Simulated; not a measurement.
# Bi monolayer under uniaxial strain along the armchair direction, normal to a, with the width clamped

Wanted: the shifts of the zone-centre modes of Bi monolayer with strain.

Main program and level: unnamed code; DFT PBE, scalar-relativistic, plane waves, PAW; PAW set soft_1.

### Step 1. Set-up

The cell holds 2 atoms: 2 Bi. Cell: a = 4.330 Å, b = 4.330 Å, c = 27.260 Å, α = 90.0°, β = 90.0°, γ = 120.0°. Vacuum lies along c. The height across the vacuum is the one that the program set for its solve, not the one typed.

### Step 2. Relaxation

Harmonic phonons are second derivatives at a point where the forces vanish, and they are wanted at zero stress, so atoms and cell are relaxed first. The program lengthens the typed cell of 20.0 Å along the normal to 27.3 Å, as its cut-off of the electrostatics needs, and moves no atom.

File input.yaml:

```yaml
crystal:
  lattice:
    - [4.33, 0.0, 0.0]
    - [-2.165, 3.74989, 0.0]
    - [0.0, 0.0, 20.0]
  atoms:
    - { symbol: Bi, position: [0.333333, 0.666667, 0.54325] }
    - { symbol: Bi, position: [0.666667, 0.333333, 0.45675] }
  periodic: [true, true, false]
kpoints:
  mp_grid: { grid: [9, 9, 1] }
hamiltonian:
  xc: pbe
  pseudopotentials: { kind: paw, paw: { folder: soft_1 } }
scf:
  occupations: { method: gaussian, width: 0.02 }
output:
  forces: true
  stress: true
  eigenvalues: true
  write_density: true
  write_potential: true
  elf: true
  volumetric_format: npy
relax:
  adjacent_minimum: "off"
  f_tol: 0.005
  max_steps: 80
  cell: { stress_2d_tol: 0.02 }
```

Launch:

```sh
> dft run input.yaml --threads 4 --pin off --max-ram 16384MiB --backend cpu --events-out ev --progress --plain --runs-dir out
```

Numbers of over 12 decimals in the logs are rounded to 6 here.

Output:

```text
Warning: crystal.periodic: the lattice vector that does not repeat stood 0.000° off the slab's normal, 20.000 Å along it as the deck builds it. The run solves the slab on a vector along the normal, 27.260 Å long, with every atom where it was (on the deck's vector they left 18.27 Å outside them, and the widest stretch free of ions among them is 1.73 Å). A fractional position that the run reports is one of the run's ce [...]
Warning: the atoms were moved onto the symmetric positions of the space group found under crystal.symmetry.tolerance 1.0e-5 (fractional; no operation is sought that the atoms, as they stand in a round, miss by more than twice it, and no atom is moved by as much as it), and the run uses the moved positions. Before a round's move an operation carried an atom to 4.33e-6 Å from where it should land, the largest such dist [...]
crystal.periodic: the lattice vector that does not repeat stood 0.000° off the slab's normal, 20.000 Å along it as the deck builds it. The run solves the slab on a vector along the normal, 27.260 Å long, with every atom where it was (on the deck's vector they left 18.27 Å outside them, and the widest stretch free of ions among them is 1.73 Å). A fractional position that the run reports is one of the run's cell, which [...]
Engine: dft, aarch64-unknown-linux-gnu
Pseudopotentials: kind: paw
Pseudopotential: Bi, paw, valence charge 15, recommended cutoff 420 eV (normal), soft_1/Bi.paw
Functional definition: PBE
  parameter kappa = 0.804
  parameter beta = 0.066725
  exchange = pbe_x(kappa = kappa, mu = beta*pi^2/3)
  correlation = pbe_c(beta = beta)
Crystal: 2 atoms, lattice volume = 442.621 Å³
Basis set: ecut = 420 eV, 8665 PW (Γ), exchange–correlation on 60×60×384 points (8 copies of the dense FFT grid, shifted against one another)
Bands: 19, of which v1, the nominal top of the filled ones, is band 15 counted from 1 (14 counted from 0)
Symmetry: 12 space group operations
Space group: P-3m1 (ITA 164), of the structure as read, at distance tolerance 7.6e-5 Å
k-points: 12 of 81
Non-local potential: Bi, projectors of the file, l = 0: 2, l = 1: 2, l = 2: 2, l = 3: 1
PAW form: soft (Blöchl's): semilocal exchange-correlation on the pseudo side does not see the compensation charge
PAW one-centre angular grid: Bi, 590 points (default); XC on 64 Gauss nodes
Initial density: superposition of atomic densities (neutral atoms: chi_scale 0, normalization atom)
Initial wavefunctions: pseudopotential atomic-orbital guess
Functional: x = pbe(κ = 0.804, μ = 0.219515), c = pbe(β = 0.066725)
iter 1 solved again at ethr=8.91e-4 eV; its pass at ethr=3.10e-3 eV (dr2=2.67e-1 eV) is discarded
SCF iter   1: F=—  HF=-24798.300610 eV  |F-HF|=—  |Δ(HF+E_count)|=         —  Δρ=6.45e-3  dr2=2.70e-1  ethr=8.91e-4  ⟨swp⟩=1.9  Hψ=2232  notcnv=0
preconditioner: auto → Resta (q_TF=auto, 1.742 Å⁻¹)  ε∞=1.5  [insulator: Δε(μ)=0.654 eV  Ē_g=6.786 eV  σ=0.020 eV  W_gap=1.00  n_scr=44 (ndim 8)  ℏωp=5.0 eV  f_vac=0.761  D(μ)=0.00/eV (n_scr^D=0)  ε∞_Penn≈1.5  vacuum switching on, ρ_ref=3.3e-3 e/Å³]
SCF iter   2: F=—  HF=-24798.253979 eV  |F-HF|=—  |Δ(HF+E_count)|=   4.66e-2  Δρ=3.42e-3  dr2=5.29e-2  ethr=8.91e-4  ⟨swp⟩=3.0  Hψ=341  notcnv=0
SCF iter   3: F=—  HF=-24798.248551 eV  |F-HF|=—  |Δ(HF+E_count)|=   5.43e-3  Δρ=6.14e-4  dr2=1.92e-3  ethr=1.76e-4  ⟨swp⟩=4.2  Hψ=520  notcnv=0
SCF iter   4: F=—  HF=-24798.248591 eV  |F-HF|=—  |Δ(HF+E_count)|=   4.04e-5  Δρ=1.79e-4  dr2=9.86e-5  ethr=6.39e-6  ⟨swp⟩=3.6  Hψ=552  notcnv=0
SCF iter   5: F=—  HF=-24798.248742 eV  |F-HF|=—  |Δ(HF+E_count)|=   1.51e-4  Δρ=2.13e-5  dr2=4.59e-6  ethr=3.29e-7  ⟨swp⟩=3.2  Hψ=448  notcnv=0
iter 6 did not close the SCF: its close was put off until two iterations running show no level that it waits for move by more than its bar (scf_convergence_deferred on its scf_iter line)
SCF iter   6: F=-24798.248743 eV  HF=-24798.248743 eV  |F-HF|=1.44e-7  |Δ(HF+E_count)|=   9.46e-7  Δρ=4.36e-6  dr2=8.81e-8  ethr=3.33e-10  ⟨swp⟩=17.2  Hψ=2635  notcnv=0
SCF iter   7: F=-24798.248743 eV  HF=-24798.248743 eV  |F-HF|=1.98e-9  |Δ(HF+E_count)|=   1.70e-7  Δρ=6.25e-7  dr2=1.60e-9  ethr=2.94e-10  ⟨swp⟩=9.9  Hψ=1865  notcnv=0
SCF 1 converged in 7 iterations: F = -24798.248743 eV  dr2 = 1.60e-9
  greatest PAW one-centre occupation: 0.987 electrons in one spin orbital (limit 2), on the Bi atom at site 1 (counted from 0), in its partial waves of l = 2
relax step   1: F+E_penalty+E_count = -24798.24874325 eV  Δ(F+E_penalty+E_count) = +0.000e0 eV  max|allowed force component| = 3.390e-3 eV/Å  Δτ_max = 0.0000 Å  P = +0.082 N/m  Ω = 442.621 Å³  fix = [c, alpha, beta]  reactions: c +0.000 N/m  (7 SCF iters, dr2 threshold 1.00e-7 eV, accepted)
Crystal: 2 atoms, lattice volume = 443.710 Å³
Basis set: ecut = 420 eV, 8725 PW (Γ), exchange–correlation on 60×60×384 points (8 copies of the dense FFT grid, shifted against one another)
Initial density: handed on by an earlier stage of this run
Initial wavefunctions: those handed on with the density
iter 1 solved again at ethr=2.06e-8 eV; its pass at ethr=3.10e-3 eV (dr2=6.18e-6 eV) is discarded
SCF iter   1: F=—  HF=-24798.248877 eV  |F-HF|=—  |Δ(HF+E_count)|=         —  Δρ=2.52e-5  dr2=5.29e-6  ethr=2.06e-8  ⟨swp⟩=4.6  Hψ=2050  notcnv=0
preconditioner: auto → Resta (q_TF=auto, 1.741 Å⁻¹)  ε∞=1.6  [insulator: Δε(μ)=0.572 eV  Ē_g=6.855 eV  σ=0.020 eV  W_gap=1.00  n_scr=44 (ndim 8)  ℏωp=5.1 eV  f_vac=0.772  D(μ)=0.00/eV (n_scr^D=0)  ε∞_Penn≈1.6  vacuum switching on, ρ_ref=3.4e-3 e/Å³]
SCF iter   2: F=—  HF=-24798.248879 eV  |F-HF|=—  |Δ(HF+E_count)|=   2.21e-6  Δρ=1.35e-5  dr2=5.72e-7  ethr=1.76e-8  ⟨swp⟩=3.0  Hψ=417  notcnv=0
SCF iter   3: F=—  HF=-24798.248879 eV  |F-HF|=—  |Δ(HF+E_count)|=   5.12e-8  Δρ=5.10e-6  dr2=9.32e-8  ethr=1.91e-9  ⟨swp⟩=2.1  Hψ=294  notcnv=0
SCF iter   4: F=-24798.248879 eV  HF=-24798.248879 eV  |F-HF|=1.83e-9  |Δ(HF+E_count)|=   2.48e-8  Δρ=4.54e-7  dr2=1.01e-9  ethr=4.07e-11  ⟨swp⟩=14.2  Hψ=2319  notcnv=0
SCF 2 converged in 4 iterations: F = -24798.248879 eV  dr2 = 1.01e-9
relax step   2: F+E_penalty+E_count = -24798.24887947 eV  Δ(F+E_penalty+E_count) = -1.362e-4 eV  max|allowed force component| = 3.028e-3 eV/Å  Δτ_max = 0.0010 Å  P = +0.043 N/m  Ω = 443.710 Å³  energy of the carried Pulay correction = -1.333e-5 eV  fix = [c, alpha, beta]  reactions: c +0.000 N/m  (4 SCF iters, dr2 threshold 1.22e-8 eV, accepted)
Crystal: 2 atoms, lattice volume = 444.873 Å³
Basis set: ecut = 420 eV, 8761 PW (Γ), exchange–correlation on 60×60×384 points (8 copies of the dense FFT grid, shifted against one another)
iter 1 solved again at ethr=2.15e-8 eV; its pass at ethr=3.10e-3 eV (dr2=6.44e-6 eV) is discarded
SCF iter   1: F=—  HF=-24798.248812 eV  |F-HF|=—  |Δ(HF+E_count)|=         —  Δρ=1.97e-5  dr2=2.45e-6  ethr=2.15e-8  ⟨swp⟩=4.7  Hψ=2044  notcnv=0
preconditioner: auto → Resta (q_TF=auto, 1.741 Å⁻¹)  ε∞=1.6  [insulator: Δε(μ)=0.571 eV  Ē_g=6.848 eV  σ=0.020 eV  W_gap=1.00  n_scr=44 (ndim 8)  ℏωp=5.1 eV  f_vac=0.772  D(μ)=0.00/eV (n_scr^D=0)  ε∞_Penn≈1.6  vacuum switching on, ρ_ref=3.4e-3 e/Å³]
SCF iter   2: F=—  HF=-24798.248913 eV  |F-HF|=—  |Δ(HF+E_count)|=   1.01e-4  Δρ=1.06e-5  dr2=5.26e-7  ethr=8.15e-9  ⟨swp⟩=2.6  Hψ=347  notcnv=0
SCF iter   3: F=—  HF=-24798.248913 eV  |F-HF|=—  |Δ(HF+E_count)|=   2.19e-7  Δρ=2.57e-6  dr2=4.76e-8  ethr=1.75e-9  ⟨swp⟩=2.2  Hψ=307  notcnv=0
SCF iter   4: F=-24798.248913 eV  HF=-24798.248913 eV  |F-HF|=1.55e-9  |Δ(HF+E_count)|=   1.59e-8  Δρ=3.99e-7  dr2=6.05e-10  ethr=1.15e-11  ⟨swp⟩=12.1  Hψ=2180  notcnv=0
SCF 3 converged in 4 iterations: F = -24798.248913 eV  dr2 = 6.05e-10
relax step   3: F+E_penalty+E_count = -24798.24891279 eV  Δ(F+E_penalty+E_count) = -3.333e-5 eV  max|allowed force component| = 1.108e-2 eV/Å  Δτ_max = 0.0002 Å  P = -0.009 N/m  Ω = 444.873 Å³  energy of the carried Pulay correction = -2.753e-5 eV  fix = [c, alpha, beta]  reactions: c -0.000 N/m  (4 SCF iters, dr2 threshold 3.44e-9 eV, accepted)
[...]
relax step   4: F+E_penalty+E_count = -24798.24888822 eV  Δ(F+E_penalty+E_count) = +2.457e-5 eV  max|allowed force component| = 1.837e-2 eV/Å  Δτ_max = 0.0023 Å  P = +0.003 N/m  Ω = 445.264 Å³  energy of the carried Pulay correction = -3.230e-5 eV  fix = [c, alpha, beta]  (4 SCF iters, dr2 threshold 7.67e-9 eV, rejected (line search))
[...]
relax step   5: F+E_penalty+E_count = -24798.24892085 eV  Δ(F+E_penalty+E_count) = -8.058e-6 eV  max|allowed force component| = 5.848e-5 eV/Å  Δτ_max = 0.0007 Å  P = +0.000 N/m  Ω = 444.885 Å³  energy of the carried Pulay correction = -2.768e-5 eV  fix = [c, alpha, beta]  reactions: c +0.000 N/m  (7 SCF iters, accepted)
Initial wavefunctions: pseudopotential atomic-orbital guess (no wavefunctions were taken with the density)
iter 1 solved again at ethr=7.30e-7 eV; its pass at ethr=3.10e-3 eV (dr2=2.19e-4 eV) is discarded
SCF iter   1: F=—  HF=-24798.248171 eV  |F-HF|=—  |Δ(HF+E_count)|=         —  Δρ=2.50e-5  dr2=6.30e-8  ethr=7.30e-7  ⟨swp⟩=5.4  Hψ=2766  notcnv=0
eigensolver tolerance schedule: the retry pair's looser diagonalisation over-reported the residual by 3474.64 of it (diagonalisation noise at 4.51 of the residual, at the tolerance the schedule requests for it); recorded, not acted on — ethr = c·dr2/N_el stays at c = 1.0e-1
SCF iter   2: F=—  HF=-24798.248713 eV  |F-HF|=—  |Δ(HF+E_count)|=   5.42e-4  Δρ=1.25e-5  dr2=1.80e-8  ethr=2.10e-10  ⟨swp⟩=4.3  Hψ=677  notcnv=0
SCF iter   3: F=—  HF=-24798.248934 eV  |F-HF|=—  |Δ(HF+E_count)|=   2.21e-4  Δρ=2.16e-6  dr2=5.71e-9  ethr=6.00e-11  ⟨swp⟩=3.5  Hψ=513  notcnv=0
SCF iter   4: F=—  HF=-24798.248950 eV  |F-HF|=—  |Δ(HF+E_count)|=   1.68e-5  Δρ=2.92e-7  dr2=4.97e-10  ethr=1.90e-11  ⟨swp⟩=4.1  Hψ=503  notcnv=0
SCF iter   5: F=—  HF=-24798.248951 eV  |F-HF|=—  |Δ(HF+E_count)|=   7.89e-7  Δρ=6.60e-8  dr2=4.97e-11  ethr=1.66e-12  ⟨swp⟩=3.8  Hψ=469  notcnv=0
SCF iter   6: F=—  HF=-24798.248951 eV  |F-HF|=—  |Δ(HF+E_count)|=   4.03e-8  Δρ=1.64e-8  dr2=3.10e-12  ethr=1.00e-12  ⟨swp⟩=1.7  Hψ=245  notcnv=0
SCF iter   7: F=-24798.248951 eV  HF=-24798.248951 eV  |F-HF|=1.82e-11  |Δ(HF+E_count)|=   2.64e-9  Δρ=6.73e-9  dr2=4.18e-13  ethr=1.00e-12  ⟨swp⟩=10.8  Hψ=1428  notcnv=0
SCF 6 converged in 7 iterations: F = -24798.248951 eV  dr2 = 4.18e-13
relax step   6: F+E_penalty+E_count = -24798.24895132 eV  Δ(F+E_penalty+E_count) = -3.047e-5 eV  max|allowed force component| = 6.345e-5 eV/Å  Δτ_max = 0.0000 Å  P = +0.000 N/m  Ω = 444.885 Å³  fix = [c, alpha, beta]  reactions: c +0.000 N/m  stress off target by 1.16e-4 N/m on what of the cell is left free  SCF on the basis re-selected at this cell (its energy is not comparable with the rows above)  (7 SCF iters)
basis re-selected at this cell: Δ(F+E_penalty+E_count) = -3.047e-5 eV, ΔP = +0.000 N/m vs the last step (what re-selecting the basis moved, of the pressure what is left beyond the Pulay correction that the steps carried, after the strain that the cell walked since its last selection, with what the two solves' SCF thresholds leave and, on support functions, any second-order correction that the steps lacked; it is no m [...]
SCF converged after 7 iterations
Free energy (F): -24798.248951 eV
Harris-Foulkes:  -24798.248951 eV  (|F-HF|=1.82e-11)
Internal energy: -24798.248951 eV  (E = F + TS)
E sigma→0 (E₀):  -24798.248951 eV
Fermi energy:    -3.881608 eV
--- Per-component energies (eV) ---
  E_band       = -624.155432
  E_kinetic    = 507.342219
  E_local      = -31072.591841  (includes V_loc(G=0)·N_el)
  E_nonlocal   = 815.733041
  E_hartree    = 14987.570892
  E_xc         = -301.296667
  E_vxc        = -259.617542  (∫ρ·V_xc dr)
  E_paw        = -21327.244864  (= ΣΔE_a)
  E_vpaw       = -590.163510  (= ΣTr[D̂ρ^β])
  E_aug_tail   = 0.000417  (compensation charges beyond the density's cutoff)
  E_ewald      = 11592.237852
  E_smearing   = -0.000000  (= −TS)
  E_closure    = 0.000000  (closes the sum)
  Σ components = -24798.248951   (vs F -24798.248951, Δ=0.00e0)
--- Forces (eV/Å), atoms counted from 1 ---
  atom   1  Bi     0.00000000    -0.00000000    -0.00006345
  atom   2  Bi    -0.00000000     0.00000000     0.00006345
  max |Σ_I F_I| component: 4.63e-18 eV/Å
--- 2D stress c σ (N/m, compression-positive) ---
        0.000116      -0.000000      -0.000000
       -0.000000       0.000116      -0.000000
       -0.000000      -0.000000       0.000000
  P = ½ c Tr σ = 0.0001 N/m
--- Band table (eV; the first three rows and the last of 12) ---
  k-point 0: bands = [... 11 lower, -12.6009, -4.9380, -4.1675, -4.1675, -3.5962, -1.6112, -1.6112, -0.3816]
  k-point 1: bands = [... 11 lower, -12.6444, -5.2636, -4.9094, -4.4186, -2.7809, -1.9496, -1.3995, -0.2304]
  k-point 2: bands = [... 11 lower, -12.8151, -6.3535, -4.9617, -4.9045, -3.1306, -1.4440 (-1.4439°), -1.0881, 0.0841]
  k-point 11: bands = [... 11 lower, -14.3194, -7.3222, -6.1365, -6.1365, -2.7730, -1.1310, -1.1310, 1.9061]
  ° read free of the cell's end (the report's vacuum.weakly_bound_levels)
--- Relaxed structure (5 steps of the walk, 4 accepted, 1 SCFs on fresh bases) ---
  F+E_penalty+E_count = -24798.24895132 eV   max|allowed force component| = 6.345e-5 eV/Å   (the final SCF, on the basis selected at the relaxed cell)
  cell:  # Å, volume = 444.8853 Å³
    - [4.341060, 0.0, 0]
    - [-2.170530, 3.759468, 0]
    - [0, 0, 27.26]
  atoms:
    - { symbol: Bi, position: [0.333333, 0.666667, 0.398496] }
    - { symbol: Bi, position: [0.666667, 0.333333, 0.335179] }
```

Wall time 11 s (4 threads of Arm Neoverse V2, shared host); peak memory 0.69 GiB.

Step by step:

```
step  energy less that of the first step (eV)  largest force component (eV/Å)  volume (Å³)
   1                                   0.0000                          0.0034       442.62
   2                                  -0.0001                          0.0030       443.71
   3                                  -0.0002                          0.0111       444.87
   4                                  -0.0001                          0.0184       445.26
   5                                  -0.0002                          0.0001       444.89
  6*                                  -0.0002                          0.0001       444.89
```

Relaxation steps marked * repeat the geometry before them on a plane-wave basis chosen anew for their cell, so energy and pressure can jump there. Relaxation step 4 was tried and not accepted.

The run keeps the 12 symmetry operations that it works with, so distortions that break them were not tested.

```
cell as run  before  after  change
      a (Å)   4.330  4.341  +0.3 %
      b (Å)   4.330  4.341  +0.3 %
```

The relaxed structure:

```xyz
2
Lattice="4.3411 0.0000 0.0000 -2.1705 3.7595 0.0000 0.0000 0.0000 27.2600" Properties=species:S:1:pos:R:3
Bi    0.0000    2.5063   10.8630
Bi    2.1705    1.2532    9.1370
```

This step gave:

```
gap on the k-mesh : 0.5713 eV
area per atom     : 8.16 Å²
```

Electrostatic potential energy in the ac plane at fractional y = 0.333, with atoms of Bi within 0.2 Å of it. With pseudopotentials it is smooth inside the atoms' cores, unlike the true potential.

Ten even steps from '_' (-18 eV) to '@' (0 eV), each cell a mean:
```
@@@@@@@@@@@@@@@@@@@@@@@@@@@@
@@@@@@@@@@@@@@@@@@@@@@@@@@@@
@@@@@@@@@@@@@@@@@@@@@@@@@@@@
@@@@@@@@@@@@@@@@@@@@@@@@@@@@
@@@@@@@@@@@@@@@@@@@@@@@@@@@@
@@@@@@@@@@@@@@@@@@@@@@@@@@@@
@@@@@@@@@@@@@@@@@@@@@@@@@@@@
@@@@@@@@@@@@@@@@@@@@@@@@@@@@
@@@@@@@@@@@@@@@@@@@@@@@@@@@@
@@@@@@@@@@@@@@@@@@@@@@@@@@@@
@@@@@@@@@@@@@@@@@@@@@@@@@@@@
@@@@@@@@@@@@@@@@@@@@@@@@@@@@
@@@@@@@@@@@@@@@@@@@@@@@@@@@@
%%%%%%%%%%@@@@@@@@@@@@@@@@@@
##**++**####%%####**####%%%%
##%%%%%%%%**::__________..==
%%@@@@@@%%##==....____..--**
@@@@@@@@@@@@@@@@@@%%@@@@@@@@
@@@@@@@@@@@@@@@@@@@@@@@@@@@@
@@@@@@@@@@@@@@@@@@@@@@@@@@@@
@@@@@@@@@@@@@@@@@@@@@@@@@@@@
@@@@@@@@@@@@@@@@@@@@@@@@@@@@
@@@@@@@@@@@@@@@@@@@@@@@@@@@@
@@@@@@@@@@@@@@@@@@@@@@@@@@@@
```
Columns run along a (4.3 Å; values clipped at the 3rd and 97th percentile), rows up along c (27.3 Å). Atoms in or near the plane, at fractional coordinates: Bi at (0.67, 0.34).

ELF in the ac plane at fractional y = 0.333, with atoms of Bi within 0.2 Å of it. It is the smooth field of the valence electrons, not physical close to the nuclei.

Ten even steps from '0' (0.00) to '9' (0.63), each cell a mean:
```
00000000000000
00000000000000
00000000000000
00000000000000
00000000000000
00000000000000
00000000000000
00000000000000
00000000000000
00000000000000
00000000000000
00000000000000
23332100000001
67876421000124
66666665444456
65446665333466
52114787655788
20001479999975
00000012233210
00000000000000
00000000000000
00000000000000
00000000000000
00000000000000
```
Columns run along a (4.3 Å), rows up along c (27.3 Å). Atoms in or near the plane, at fractional coordinates: Bi at (0.67, 0.34).

Valence density in the ac plane at fractional y = 0.333, with atoms of Bi within 0.2 Å of it. It is the smooth field of the valence electrons, not physical close to the nuclei.

Values in e/Å³, 24 rows by 14 columns, each cell a mean:
```
0.0 0.0 0.0 0.0 0.0 0.0 0.0 0.0 0.0 0.0 0.0 0.0 0.0 0.0
0.0 0.0 0.0 0.0 0.0 0.0 0.0 0.0 0.0 0.0 0.0 0.0 0.0 0.0
0.0 0.0 0.0 0.0 0.0 0.0 0.0 0.0 0.0 0.0 0.0 0.0 0.0 0.0
0.0 0.0 0.0 0.0 0.0 0.0 0.0 0.0 0.0 0.0 0.0 0.0 0.0 0.0
0.0 0.0 0.0 0.0 0.0 0.0 0.0 0.0 0.0 0.0 0.0 0.0 0.0 0.0
0.0 0.0 0.0 0.0 0.0 0.0 0.0 0.0 0.0 0.0 0.0 0.0 0.0 0.0
0.0 0.0 0.0 0.0 0.0 0.0 0.0 0.0 0.0 0.0 0.0 0.0 0.0 0.0
0.0 0.0 0.0 0.0 0.0 0.0 0.0 0.0 0.0 0.0 0.0 0.0 0.0 0.0
0.0 0.0 0.0 0.0 0.0 0.0 0.0 0.0 0.0 0.0 0.0 0.0 0.0 0.0
0.0 0.0 0.0 0.0 0.0 0.0 0.0 0.0 0.0 0.0 0.0 0.0 0.0 0.0
0.0 0.0 0.0 0.0 0.0 0.0 0.0 0.0 0.0 0.0 0.0 0.0 0.0 0.0
0.0 0.0 0.0 0.0 0.0 0.0 0.0 0.0 0.0 0.0 0.0 0.0 0.0 0.0
0.0 0.0 0.0 0.0 0.0 0.0 0.0 0.0 0.0 0.0 0.0 0.0 0.0 0.0
0.1 0.1 0.1 0.1 0.1 0.1 0.0 0.0 0.0 0.0 0.0 0.0 0.0 0.0
0.2 0.2 0.2 0.2 0.2 0.2 0.1 0.2 0.2 0.2 0.2 0.2 0.1 0.1
0.2 0.1 0.1 0.1 0.1 0.3 0.6 1.9 3.7 5.1 4.3 2.4 0.8 0.3
0.1 0.0 0.0 0.0 0.1 0.2 0.4 1.2 2.3 3.1 2.6 1.5 0.5 0.2
0.0 0.0 0.0 0.0 0.0 0.0 0.0 0.0 0.1 0.1 0.1 0.1 0.0 0.0
0.0 0.0 0.0 0.0 0.0 0.0 0.0 0.0 0.0 0.0 0.0 0.0 0.0 0.0
0.0 0.0 0.0 0.0 0.0 0.0 0.0 0.0 0.0 0.0 0.0 0.0 0.0 0.0
0.0 0.0 0.0 0.0 0.0 0.0 0.0 0.0 0.0 0.0 0.0 0.0 0.0 0.0
0.0 0.0 0.0 0.0 0.0 0.0 0.0 0.0 0.0 0.0 0.0 0.0 0.0 0.0
0.0 0.0 0.0 0.0 0.0 0.0 0.0 0.0 0.0 0.0 0.0 0.0 0.0 0.0
0.0 0.0 0.0 0.0 0.0 0.0 0.0 0.0 0.0 0.0 0.0 0.0 0.0 0.0
```
Columns run along a (4.3 Å), rows up along c (27.3 Å). Atoms in or near the plane, at fractional coordinates: Bi at (0.67, 0.34).

(Part 1 of 3 ends here.)

[Logs are printed without paths, hosts, clocks, repeated set-up lines and the standing remarks that a program may print on its own settings, such as how far it seeks lower states.]

[Hosts, paths, dates, database ids (printed as entryN), source tags and the programs' standing remarks are cut or masked in the printed files.]
